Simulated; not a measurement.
# linear Ni chain under tension and compression

Aim: how do moment and conductance of the linear Ni chain follow its length?

Program: an electronic-structure code. Level of theory: DFT RPBE, plane waves, PAW; relaxation of a chain's period, in the first sound run; inputs show where later runs differ. Results are calculated unless marked as measured.

## (1) Set-up

The cell holds 1 atom: 1 Ni. Its edges and angles: a = 7.500 Å, b = 7.500 Å, c = 2.306 Å, α = 90.0°, β = 90.0°, γ = 90.0°. Vacuum lies along a and b. The structure's axis is c.

## (2) Relaxing the period

Band widths follow the bond lengths, so the chain is relaxed first. The atoms and the third cell vector are free; the box across stays fixed as vacuum. Moments are seeded so that a magnetic state can form if it lies lower. A Fermi-Dirac smearing is set since the result may be a metal. The pressure printed is a third of the stress's trace over the whole box, vacuum included; only the stress along the axis is relaxed.

Contents of input.yaml:

```yaml
crystal:
  lattice:
    - [7.5, 0.0, 0.0]
    - [0.0, 7.5, 0.0]
    - [0.0, 0.0, 2.3064]
  atoms:
    - { symbol: Ni, position: [0.5, 0.5, 0.0], spin: 1.0 }
magnetization:
  spin_polarized: true
kpoints:
  mp_grid: { grid: [1, 1, 35] }
scf:
  occupations: { method: fermi_dirac, width: 0.05 }
hamiltonian:
  xc: rpbe
relax:
  cell: { fix: [a, b, alpha, beta, gamma] }
  max_steps: 60
```

Run with:

```console
$ dft run input.yaml --threads 4 --pin off --max-ram 8192MiB --backend cpu --events-out ev --progress --plain --runs-dir out
```

Numbers of over 12 decimals in the logs are rounded to 6 here.

Log:

```text
Engine: dft, aarch64-unknown-linux-gnu
Pseudopotentials: kind: paw
Pseudopotential: Ni, paw, valence charge 18, recommended cutoff 420 eV (normal), Ni.paw
Functional definition: RPBE
  parameter kappa = 0.804
  parameter beta = 0.066725
  exchange = rpbe_x(kappa = kappa, mu = beta*pi^2/3)
  correlation = pbe_c(beta = beta)
Crystal: 1 atoms, lattice volume = 129.735 Å³
Basis set: ecut = 420 eV, 2527 PW (Γ), exchange–correlation on 108×108×32 points (8 copies of the dense FFT grid, shifted against one another)
Bands: 14, of which v1, the nominal top of the filled ones, is band 9 counted from 1 (8 counted from 0)
Symmetry: 16 space group operations
Space group: P4/mmm (ITA 123), of the structure as read, at distance tolerance 5.1e-5 Å
Magnetic group: BNS 123.339 (UNI 999), of the structure as read, at distance tolerance 5.1e-5 Å
k-points: 18 of 35
Non-local potential: Ni, projectors of the file, l = 0: 3, l = 1: 2, l = 2: 3, l = 3: 1
PAW form: soft (Blöchl's): semilocal exchange-correlation on the pseudo side does not see the compensation charge
PAW frozen core: Ni, regenerated for the run's functional, and the local potential with it (the file was generated under x = pbe(κ = 0.804, μ = 0.219515), c = pbe(β = 0.066725))
PAW one-centre angular grid: Ni, 590 points (default); XC on 64 Gauss nodes
Initial density: superposition of atomic densities (neutral atoms: chi_scale 0, normalization atom)
Starting moments: Σ|m| = 1 μB on 1 of 1 site
Initial wavefunctions: pseudopotential atomic-orbital guess
Functional: x = rpbe, c = pbe(β = 0.066725)
SCF iter   1: F=—  HF=-5841.028684 eV  |F-HF|=—  |Δ(HF+E_count)|=         —  Δρ=3.37e-2 (↑3.37e-2 ↓1.25e-2)  dr2=1.96e0  dr2_m=1.80e-1  M=1.225 μB ∫|m|=1.231 μB  β_m=0.30  ethr=3.10e-3  ⟨swp⟩=5.3  Hψ=2938  notcnv=0
Mixer restart at iter 1: flushing history
preconditioner: auto → LDOS  [metal: Δε(μ)=0.020 eV  Ē_g=6.563 eV  σ=0.050 eV  W_gap=0.10  n_scr=20 (ndim 8)  ℏωp=10.3 eV  f_vac=0.709  D(μ)=5.69/eV (n_scr^D=38)]
spin=Collinear: LDOS preconditioning applied to the charge; magnetization (m = ρ↑ − ρ↓) channel mixes plain (no charge-response kernel on spin).
SCF iter   2: F=—  HF=-5841.465866 eV  |F-HF|=—  |Δ(HF+E_count)|=   4.37e-1  Δρ=1.92e-2 (↑1.92e-2 ↓7.09e-3)  dr2=4.77e-1  dr2_m=1.37e-1  M=1.284 μB ∫|m|=1.292 μB  β_m=0.48  ethr=3.10e-3  ⟨swp⟩=2.3  Hψ=1159  notcnv=0  defer=8
SCF iter   3: F=—  HF=-5842.061667 eV  |F-HF|=—  |Δ(HF+E_count)|=   5.96e-1  Δρ=5.38e-3 (↑5.38e-3 ↓3.86e-3)  dr2=8.31e-2  dr2_m=6.24e-3  M=1.226 μB ∫|m|=1.260 μB  β_m=0.58  ethr=2.65e-3  ⟨swp⟩=2.7  Hψ=955  notcnv=0  defer=8
SCF iter   4: F=—  HF=-5842.220276 eV  |F-HF|=—  |Δ(HF+E_count)|=         —  Δρ=3.05e-3 (↑1.53e-3 ↓3.05e-3)  dr2=3.13e-3  dr2_m=5.64e-3  M=1.198 μB ∫|m|=1.236 μB  β_m=0.58  ethr=4.62e-4  ⟨swp⟩=2.8  Hψ=1015  notcnv=0  defer=8
Mixer restart at iter 4: flushing history
SCF iter   5: F=—  HF=-5842.232036 eV  |F-HF|=—  |Δ(HF+E_count)|=   1.18e-2  Δρ=1.93e-3 (↑1.12e-3 ↓1.93e-3)  dr2=7.95e-4  dr2_m=2.35e-3  M=1.194 μB ∫|m|=1.230 μB  β_m=0.79  ethr=1.74e-5  ⟨swp⟩=2.0  Hψ=999  notcnv=0  defer=8
SCF iter   6: F=—  HF=-5842.238980 eV  |F-HF|=—  |Δ(HF+E_count)|=   6.94e-3  Δρ=2.19e-3 (↑3.29e-4 ↓2.19e-3)  dr2=2.16e-3  dr2_m=1.32e-3  M=1.177 μB ∫|m|=1.211 μB  β_m=0.89  ethr=4.42e-6  ⟨swp⟩=2.0  Hψ=991  notcnv=0  defer=8
SCF iter   7: F=—  HF=-5842.241015 eV  |F-HF|=—  |Δ(HF+E_count)|=   2.03e-3  Δρ=2.51e-3 (↑1.16e-4 ↓2.51e-3)  dr2=1.04e-3  dr2_m=1.93e-3  M=1.181 μB ∫|m|=1.215 μB  β_m=0.49  ethr=4.42e-6  ⟨swp⟩=2.0  Hψ=964  notcnv=0  defer=8
SCF iter   8: F=-5842.248091 eV  HF=-5842.246070 eV  |F-HF|=2.02e-3  |Δ(HF+E_count)|=   5.06e-3  Δρ=2.39e-3 (↑9.26e-5 ↓2.39e-3)  dr2=9.47e-4  dr2_m=1.80e-3  M=1.184 μB ∫|m|=1.219 μB  β_m=0.97  ethr=4.42e-6  ⟨swp⟩=2.5  Hψ=950  notcnv=0  defer=9
SCF iter   9: F=-5842.249080 eV  HF=-5842.247271 eV  |F-HF|=1.81e-3  |Δ(HF+E_count)|=   1.20e-3  Δρ=2.24e-3 (↑1.44e-4 ↓2.24e-3)  dr2=7.72e-4  dr2_m=1.52e-3  M=1.187 μB ∫|m|=1.223 μB  β_m=0.41  ethr=4.42e-6  ⟨swp⟩=2.3  Hψ=1103  notcnv=0  defer=10
SCF iter  10: F=-5842.250351 eV  HF=-5842.250229 eV  |F-HF|=1.23e-4  |Δ(HF+E_count)|=   2.96e-3  Δρ=6.74e-4 (↑1.00e-4 ↓6.74e-4)  dr2=1.21e-4  dr2_m=1.54e-4  M=1.191 μB ∫|m|=1.228 μB  β_m=0.75  ethr=4.29e-6  ⟨swp⟩=2.0  Hψ=960  notcnv=0  defer=10
SCF iter  11: F=-5842.250415 eV  HF=-5842.250224 eV  |F-HF|=1.91e-4  |Δ(HF+E_count)|=   4.41e-6  Δρ=7.47e-4 (↑8.11e-5 ↓7.47e-4)  dr2=8.98e-5  dr2_m=1.74e-4  M=1.192 μB ∫|m|=1.230 μB  β_m=0.86  ethr=6.70e-7  ⟨swp⟩=2.0  Hψ=973  notcnv=0  defer=10
SCF iter  12: F=-5842.250411 eV  HF=-5842.250302 eV  |F-HF|=1.09e-4  |Δ(HF+E_count)|=   7.75e-5  Δρ=5.81e-4 (↑2.53e-5 ↓5.81e-4)  dr2=5.56e-5  dr2_m=1.00e-4  M=1.190 μB ∫|m|=1.228 μB  β_m=0.77  ethr=4.99e-7  ⟨swp⟩=2.0  Hψ=1108  notcnv=0  defer=10
SCF iter  13: F=-5842.250461 eV  HF=-5842.250447 eV  |F-HF|=1.32e-5  |Δ(HF+E_count)|=   1.45e-4  Δρ=2.06e-4 (↑1.28e-5 ↓2.06e-4)  dr2=7.45e-6  dr2_m=1.27e-5  M=1.191 μB ∫|m|=1.229 μB  β_m=0.88  ethr=3.09e-7  ⟨swp⟩=2.7  Hψ=818  notcnv=0  defer=10
SCF iter  14: F=-5842.250468 eV  HF=-5842.250468 eV  |F-HF|=3.44e-8  |Δ(HF+E_count)|=   2.06e-5  Δρ=1.59e-5 (↑3.74e-6 ↓1.59e-5)  dr2=1.09e-7  dr2_m=6.52e-8  M=1.191 μB ∫|m|=1.229 μB  β_m=0.94  ethr=4.14e-8  ⟨swp⟩=2.0  Hψ=794  notcnv=0  defer=10
SCF iter  15: F=-5842.250468 eV  HF=-5842.250468 eV  |F-HF|=2.04e-8  |Δ(HF+E_count)|=   2.42e-9  Δρ=8.91e-6 (↑7.38e-7 ↓8.91e-6)  dr2=1.61e-8  dr2_m=2.27e-8  M=1.191 μB ∫|m|=1.229 μB  β_m=0.97  ethr=6.04e-10  ⟨swp⟩=2.0  Hψ=772  notcnv=0  defer=10
SCF iter  16: F=-5842.250468 eV  HF=-5842.250468 eV  |F-HF|=5.07e-9  |Δ(HF+E_count)|=   3.03e-8  Δρ=4.06e-6 (↑3.04e-7 ↓4.06e-6)  dr2=3.33e-9  dr2_m=4.80e-9  M=1.191 μB ∫|m|=1.229 μB  ethr=8.95e-11  ⟨swp⟩=1.8  Hψ=1500  notcnv=0
at 2 of the mixer's solves, the last at iteration 9, it left a direction of its history that read negative out of its fit and stepped the other way along it
SCF 1 converged in 16 iterations: F = -5842.250468 eV  dr2 = 3.33e-9
  greatest PAW one-centre occupation: 1.002 electrons in one spin orbital (limit 2), on the Ni atom at site 0 (counted from 0), in its partial waves of l = 1
relax step   1: F+E_penalty+E_count = -5842.25046801 eV  Δ(F+E_penalty+E_count) = +0.000e0 eV  max|allowed force component| = 0.000e0 eV/Å  Δτ_max = 0.0000 Å  P = -0.574 GPa  Ω = 129.735 Å³  fix = [a, b, alpha, beta, gamma]  reactions: a -0.132, b -0.132 GPa  (16 SCF iters, dr2 threshold 1.00e-7 eV, accepted)
Crystal: 1 atoms, lattice volume = 128.116 Å³
[...]
SCF iter   4: F=—  HF=-5842.274827 eV  |F-HF|=—  |Δ(HF+E_count)|=   6.85e-5  Δρ=1.07e-4 (↑1.07e-4 ↓1.06e-4)  dr2=8.72e-6  dr2_m=7.33e-6  M=1.168 μB ∫|m|=1.207 μB  β_m=0.90  ethr=7.10e-8  ⟨swp⟩=2.7  Hψ=1053  notcnv=0
SCF iter   5: F=—  HF=-5842.274847 eV  |F-HF|=—  |Δ(HF+E_count)|=   2.04e-5  Δρ=1.48e-4 (↑7.62e-5 ↓1.48e-4)  dr2=3.33e-5  dr2_m=2.07e-6  M=1.164 μB ∫|m|=1.205 μB  β_m=0.86  ethr=4.84e-8  ⟨swp⟩=2.0  Hψ=908  notcnv=0
SCF iter   6: F=—  HF=-5842.274841 eV  |F-HF|=—  |Δ(HF+E_count)|=   6.57e-6  Δρ=6.48e-5 (↑3.64e-5 ↓6.48e-5)  dr2=6.12e-6  dr2_m=4.60e-7  M=1.164 μB ∫|m|=1.205 μB  β_m=0.70  ethr=4.84e-8  ⟨swp⟩=2.0  Hψ=826  notcnv=0
SCF iter   7: F=—  HF=-5842.274840 eV  |F-HF|=—  |Δ(HF+E_count)|=   9.74e-7  Δρ=1.05e-5 (↑2.45e-6 ↓1.05e-5)  dr2=4.52e-8  dr2_m=3.81e-8  M=1.165 μB ∫|m|=1.205 μB  β_m=0.85  ethr=3.40e-8  ⟨swp⟩=2.2  Hψ=710  notcnv=0
SCF iter   8: F=-5842.274840 eV  HF=-5842.274840 eV  |F-HF|=1.25e-9  |Δ(HF+E_count)|=   6.68e-8  Δρ=2.99e-6 (↑9.90e-7 ↓2.99e-6)  dr2=2.50e-9  dr2_m=3.74e-9  M=1.165 μB ∫|m|=1.205 μB  ethr=2.51e-10  ⟨swp⟩=3.0  Hψ=1907  notcnv=0
SCF 3 converged in 8 iterations: F = -5842.274840 eV  dr2 = 2.50e-9
relax step   3: F+E_penalty+E_count = -5842.27483994 eV  Δ(F+E_penalty+E_count) = -1.150e-2 eV  max|allowed force component| = 0.000e0 eV/Å  Δτ_max = 0.0000 Å  P = +0.014 GPa  Ω = 123.811 Å³  energy of the carried Pulay correction = +4.441e-4 eV  fix = [a, b, alpha, beta, gamma]  reactions: a -0.132, b -0.132 GPa  (8 SCF iters, dr2 threshold 1.00e-7 eV, accepted)
[...]
relax step   4: F+E_penalty+E_count = -5842.27557043 eV  Δ(F+E_penalty+E_count) = -7.305e-4 eV  max|allowed force component| = 0.000e0 eV/Å  Δτ_max = 0.0000 Å  P = -0.083 GPa  Ω = 124.609 Å³  energy of the carried Pulay correction = +3.836e-4 eV  fix = [a, b, alpha, beta, gamma]  reactions: a -0.132, b -0.132 GPa  (8 SCF iters, dr2 threshold 1.00e-7 eV, accepted)
Basis set: ecut = 420 eV, 2463 PW (Γ), exchange–correlation on 108×108×30 points (8 copies of the dense FFT grid, shifted against one another)
Initial wavefunctions: pseudopotential atomic-orbital guess (no wavefunctions were taken with the density)
iter 1 solved again at ethr=1.56e-7 eV; its pass at ethr=3.10e-3 eV (dr2=2.81e-5 eV) is discarded
SCF iter   1: F=—  HF=-5842.275080 eV  |F-HF|=—  |Δ(HF+E_count)|=         —  Δρ=1.01e-4 (↑3.33e-5 ↓1.01e-4)  dr2=1.20e-5  dr2_m=1.83e-6  M=1.172 μB ∫|m|=1.211 μB  β_m=0.65  ethr=1.56e-7  ⟨swp⟩=3.0  Hψ=4290  notcnv=0
preconditioner: auto → LDOS  [metal: Δε(μ)=0.037 eV  Ē_g=6.659 eV  σ=0.050 eV  W_gap=0.18  n_scr=8 (ndim 8)  ℏωp=10.5 eV  f_vac=0.740  D(μ)=2.61/eV (n_scr^D=20)]
spin=Collinear: LDOS preconditioning applied to the charge; magnetization (m = ρ↑ − ρ↓) channel mixes plain (no charge-response kernel on spin).
SCF iter   2: F=—  HF=-5842.275080 eV  |F-HF|=—  |Δ(HF+E_count)|=   6.56e-8  Δρ=5.09e-5 (↑5.09e-5 ↓4.56e-5)  dr2=8.21e-6  dr2_m=1.29e-8  M=1.171 μB ∫|m|=1.210 μB  β_m=0.57  ethr=6.68e-8  ⟨swp⟩=2.1  Hψ=856  notcnv=0
SCF iter   3: F=—  HF=-5842.275079 eV  |F-HF|=—  |Δ(HF+E_count)|=   1.53e-6  Δρ=3.14e-5 (↑1.67e-5 ↓3.14e-5)  dr2=4.74e-7  dr2_m=5.07e-7  M=1.171 μB ∫|m|=1.210 μB  β_m=0.57  ethr=4.56e-8  ⟨swp⟩=2.3  Hψ=661  notcnv=0
SCF iter   4: F=—  HF=-5842.275078 eV  |F-HF|=—  |Δ(HF+E_count)|=   7.17e-7  Δρ=2.20e-5 (↑2.20e-5 ↓6.87e-6)  dr2=6.74e-7  dr2_m=1.03e-7  M=1.171 μB ∫|m|=1.210 μB  β_m=0.61  ethr=2.63e-9  ⟨swp⟩=2.1  Hψ=976  notcnv=0
SCF iter   5: F=—  HF=-5842.275078 eV  |F-HF|=—  |Δ(HF+E_count)|=   9.37e-8  Δρ=1.15e-5 (↑1.15e-5 ↓5.72e-6)  dr2=2.15e-7  dr2_m=2.67e-8  M=1.171 μB ∫|m|=1.210 μB  β_m=0.81  ethr=2.63e-9  ⟨swp⟩=1.8  Hψ=563  notcnv=0
SCF iter   6: F=—  HF=-5842.275077 eV  |F-HF|=—  |Δ(HF+E_count)|=   4.79e-7  Δρ=2.32e-6 (↑2.32e-6 ↓1.84e-6)  dr2=1.19e-8  dr2_m=1.16e-9  M=1.171 μB ∫|m|=1.210 μB  β_m=0.90  ethr=1.19e-9  ⟨swp⟩=2.0  Hψ=707  notcnv=0
SCF iter   7: F=—  HF=-5842.275077 eV  |F-HF|=—  |Δ(HF+E_count)|=   3.35e-8  Δρ=5.74e-7 (↑7.09e-8 ↓5.74e-7)  dr2=9.78e-11  dr2_m=8.21e-11  M=1.171 μB ∫|m|=1.210 μB  β_m=0.95  ethr=6.58e-11  ⟨swp⟩=2.0  Hψ=741  notcnv=0
SCF iter   8: F=—  HF=-5842.275077 eV  |F-HF|=—  |Δ(HF+E_count)|=   1.54e-8  Δρ=1.06e-7 (↑1.01e-7 ↓1.06e-7)  dr2=1.69e-11  dr2_m=5.48e-12  M=1.171 μB ∫|m|=1.210 μB  β_m=0.82  ethr=1.00e-12  ⟨swp⟩=2.8  Hψ=853  notcnv=0
SCF iter   9: F=—  HF=-5842.275077 eV  |F-HF|=—  |Δ(HF+E_count)|=   2.39e-9  Δρ=3.59e-8 (↑2.62e-8 ↓3.59e-8)  dr2=1.20e-12  dr2_m=4.28e-13  M=1.171 μB ∫|m|=1.210 μB  β_m=0.78  ethr=1.00e-12  ⟨swp⟩=2.5  Hψ=632  notcnv=0
SCF iter  10: F=-5842.275077 eV  HF=-5842.275077 eV  |F-HF|=9.28e-11  |Δ(HF+E_count)|=  1.65e-10  Δρ=6.29e-9 (↑3.52e-9 ↓6.29e-9)  dr2=7.17e-14  dr2_m=9.29e-15  M=1.171 μB ∫|m|=1.210 μB  ethr=1.00e-12  ⟨swp⟩=3.5  Hψ=1903  notcnv=0
SCF 5 converged in 10 iterations: F = -5842.275077 eV  dr2 = 7.17e-14
relax step   5: F+E_penalty+E_count = -5842.27507747 eV  Δ(F+E_penalty+E_count) = +4.930e-4 eV  max|allowed force component| = 0.000e0 eV/Å  Δτ_max = 0.0000 Å  P = -0.080 GPa  Ω = 124.609 Å³  fix = [a, b, alpha, beta, gamma]  reactions: a -0.130, b -0.130 GPa  stress off target by 2.08e-2 GPa on what of the cell is left free  SCF on the basis re-selected at this cell (its energy is not comparable with the rows above)  (10 SCF iters)
basis re-selected at this cell: Δ(F+E_penalty+E_count) = +4.930e-4 eV, ΔP = +0.003 GPa vs the last step (what re-selecting the basis moved, of the pressure what is left beyond the Pulay correction that the steps carried, after the strain that the cell walked since its last selection, with what the two solves' SCF thresholds leave and, on support functions, any second-order correction that the steps lacked; it is no measure of the basis error at this ecutwfc). The dense FFT grid was sized anew with the basis: this SCF ran on 54×54×15 points, the steps before it on 54×54×16, so part of this shift can come from that change (see relax.cell in the input reference). [rest of the remark cut]
SCF converged after 10 iterations
Magnetization: 1.1706 μB (9.5853 up, 8.4147 down)
Absolute magnetization: 1.2097 μB (∫|ρ↑−ρ↓|, with the PAW one-centre terms)
Spin contamination: 0.0083 ħ² per cell (⟨S²⟩ above its minimum at these occupations)
Per-site moments (μB) at R_I (Å): [(1.126922, 0.913798)]
Free energy (F): -5842.275077 eV
Harris-Foulkes:  -5842.275077 eV  (|F-HF|=9.28e-11)
Internal energy: -5842.253077 eV  (E = F + TS)
E sigma→0 (E₀):  -5842.264077 eV
Entropy (-TS):   -0.022000 eV (-22.000 meV/atom)
Fermi energy:    -2.764730 eV
--- Per-component energies (eV) ---
  E_band       = -648.389684
  E_kinetic    = 279.570131
  E_local      = -8283.976415  (includes V_loc(G=0)·N_el)
  E_nonlocal   = 644.556997
  E_hartree    = 3676.358656
  E_xc         = -80.756537
  E_vxc        = -103.324211  (∫ρ·V_xc dr)
  E_paw        = -1642.146110  (= ΣΔE_a)
  E_vpaw       = -537.934005  (= ΣTr[D̂ρ^β])
  E_aug_tail   = 0.000540  (compensation charges beyond the density's cutoff)
  E_ewald      = -435.815992
  E_core_change = -0.044345  (= ΣΔE_core)
  E_smearing   = -0.022000  (= −TS)
  E_closure    = 0.000000  (closes the sum)
  Σ components = -5842.275077   (vs F -5842.275077, Δ=0.00e0)
--- Forces (eV/Å), atoms counted from 1 ---
  atom   1  Ni     0.00000000     0.00000000     0.00000000
  max |Σ_I F_I| component: 2.02e-28 eV/Å
--- Stress (GPa, compression-positive) ---
       -0.130472       0.000000       0.000000
        0.000000      -0.130472       0.000000
        0.000000       0.000000       0.020750
  P = ⅓ Tr σ = -0.0801 GPa (-0.801 kbar)
--- Relaxed structure (4 steps of the walk, 4 accepted, 1 SCFs on fresh bases) ---
  F+E_penalty+E_count = -5842.27507747 eV   max|allowed force component| = 0.000e0 eV/Å   (the final SCF, on the basis selected at the relaxed cell)
  cell:  # Å, volume = 124.6088 Å³
    - [7.5, 0.0, 0.0]
    - [0.0, 7.5, 0.0]
    - [0.0, 0.0, 2.215267]
  atoms:
    - { symbol: Ni, position: [0.5, 0.5, 0.0] }
```

The job ended after 7.3 s (4 threads of Arm Neoverse V1, shared host; peak memory 0.41 GiB; 26 s of CPU time).

Relaxation path:

| step | energy less that of the first step (eV) | largest force component (eV/Å) | pressure (GPa) | volume (Å³) |
| --- | --- | --- | --- | --- |
| 1 | 0.0000 | 0.0000 | -0.57 | 129.73 |
| 2 | -0.0129 | 0.0000 | -0.44 | 128.12 |
| 3 | -0.0244 | 0.0000 | 0.01 | 123.81 |
| 4 | -0.0251 | 0.0000 | -0.08 | 124.61 |
| 5* | -0.0246 | 0.0000 | -0.08 | 124.61 |

Relaxation steps marked * repeat the geometry before them on a plane-wave basis chosen anew for their cell, so energy and pressure can jump there.

| cell as run | before | after | change |
| --- | --- | --- | --- |
| c (Å) | 2.306 | 2.215 | -4.0 % |

Final coordinates:

```
Ni
1.0
     7.50000    0.00000    0.00000
     0.00000    7.50000    0.00000
     0.00000    0.00000    2.21527
Ni
1
Direct
  0.50000 0.50000 0.00000
```

Numbers from this step:

```yaml
energy_at_zero_smearing: -5842.2641 eV
total_moment: 1.171 μB
absolute_moment: 1.210 μB
cell_length_along_the_wire: 2.215 Å
```

Site moment by atom:

| atom | site moment (μB) |
| --- | --- |
| Ni1 | 1.13 |

The cell's length comes to 2.215 Å with an absolute moment of 1.21 μB a cell.

(Continued in part 2 of 3.)

[Logs are printed without paths, hosts, clocks, repeated set-up lines and the standing remarks that a program may print on its own settings, such as how far it seeks lower states.]

[Hosts, paths, dates, database ids (printed as entryN), source tags and the programs' standing remarks are cut or masked in the printed files.]
